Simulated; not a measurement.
# Calculated records

```
Lattice dynamics of NbTe2 monolayer (1T)
1.0
     3.58151    0.00000    0.00000
    -1.79075    3.10168    0.00000
     0.00000    0.00000   30.42400
Nb Te
1 2
Direct
  0.00000 0.00000 0.32869
  0.33333 0.66667 0.38990
  0.66667 0.33333 0.26747
# method: DFT PBEsol, scalar-relativistic, plane waves, PAW
# program: unnamed code
# settings of one run: cutoff 420 eV, 18×18×1 k-mesh, 6×6×1 q-mesh, Methfessel-Paxton occupations, smearing width 0.15 eV
# cost: 5 runs, 19 min in all on 8 threads of Arm Neoverse V2, shared host (the runs of this entry)
# notes: Values taken over the cell’s volume include its vacuum. The program’s warnings: symmetry narrowed by fft grid and vibrations at or below zero. With no gap, or one that is small against the smearing, the frequencies hang on the k mesh and the smearing, most of all near Kohn anomalies. The phonon runs are without spin polarisation, although the cell has an odd electron count. In a sheet or slab the interpolated bending branch near Γ is rough, since the rotational sum rule isn’t imposed. Spin-orbit coupling is left out, which can matter for the heavy elements here. The starting cell was built on a prototype and not taken from a measurement. [rest of the remark cut]
# space group after relaxation (within 0.01 Å): P-3m1
# area per atom: 3.70 Å²
# electronic character: no gap on this mesh
# highest optical mode at the zone centre (no LO-TO term): 281 cm⁻¹
# lowest optical zone-centre mode: 105 cm⁻¹
# lowest mode on the q mesh (acoustic modes at Γ apart): -89.9 cm⁻¹
# highest frequency on the path or at a solved wavevector: 281 cm⁻¹
# imaginary modes on the 6×6×1 q mesh: yes
```

[Logs are printed without paths, hosts, clocks, repeated set-up lines and the standing remarks that a program may print on its own settings, such as how far it seeks lower states.]

[Hosts, paths, dates, database ids (printed as entryN), source tags and the programs' standing remarks are cut or masked in the printed files.]
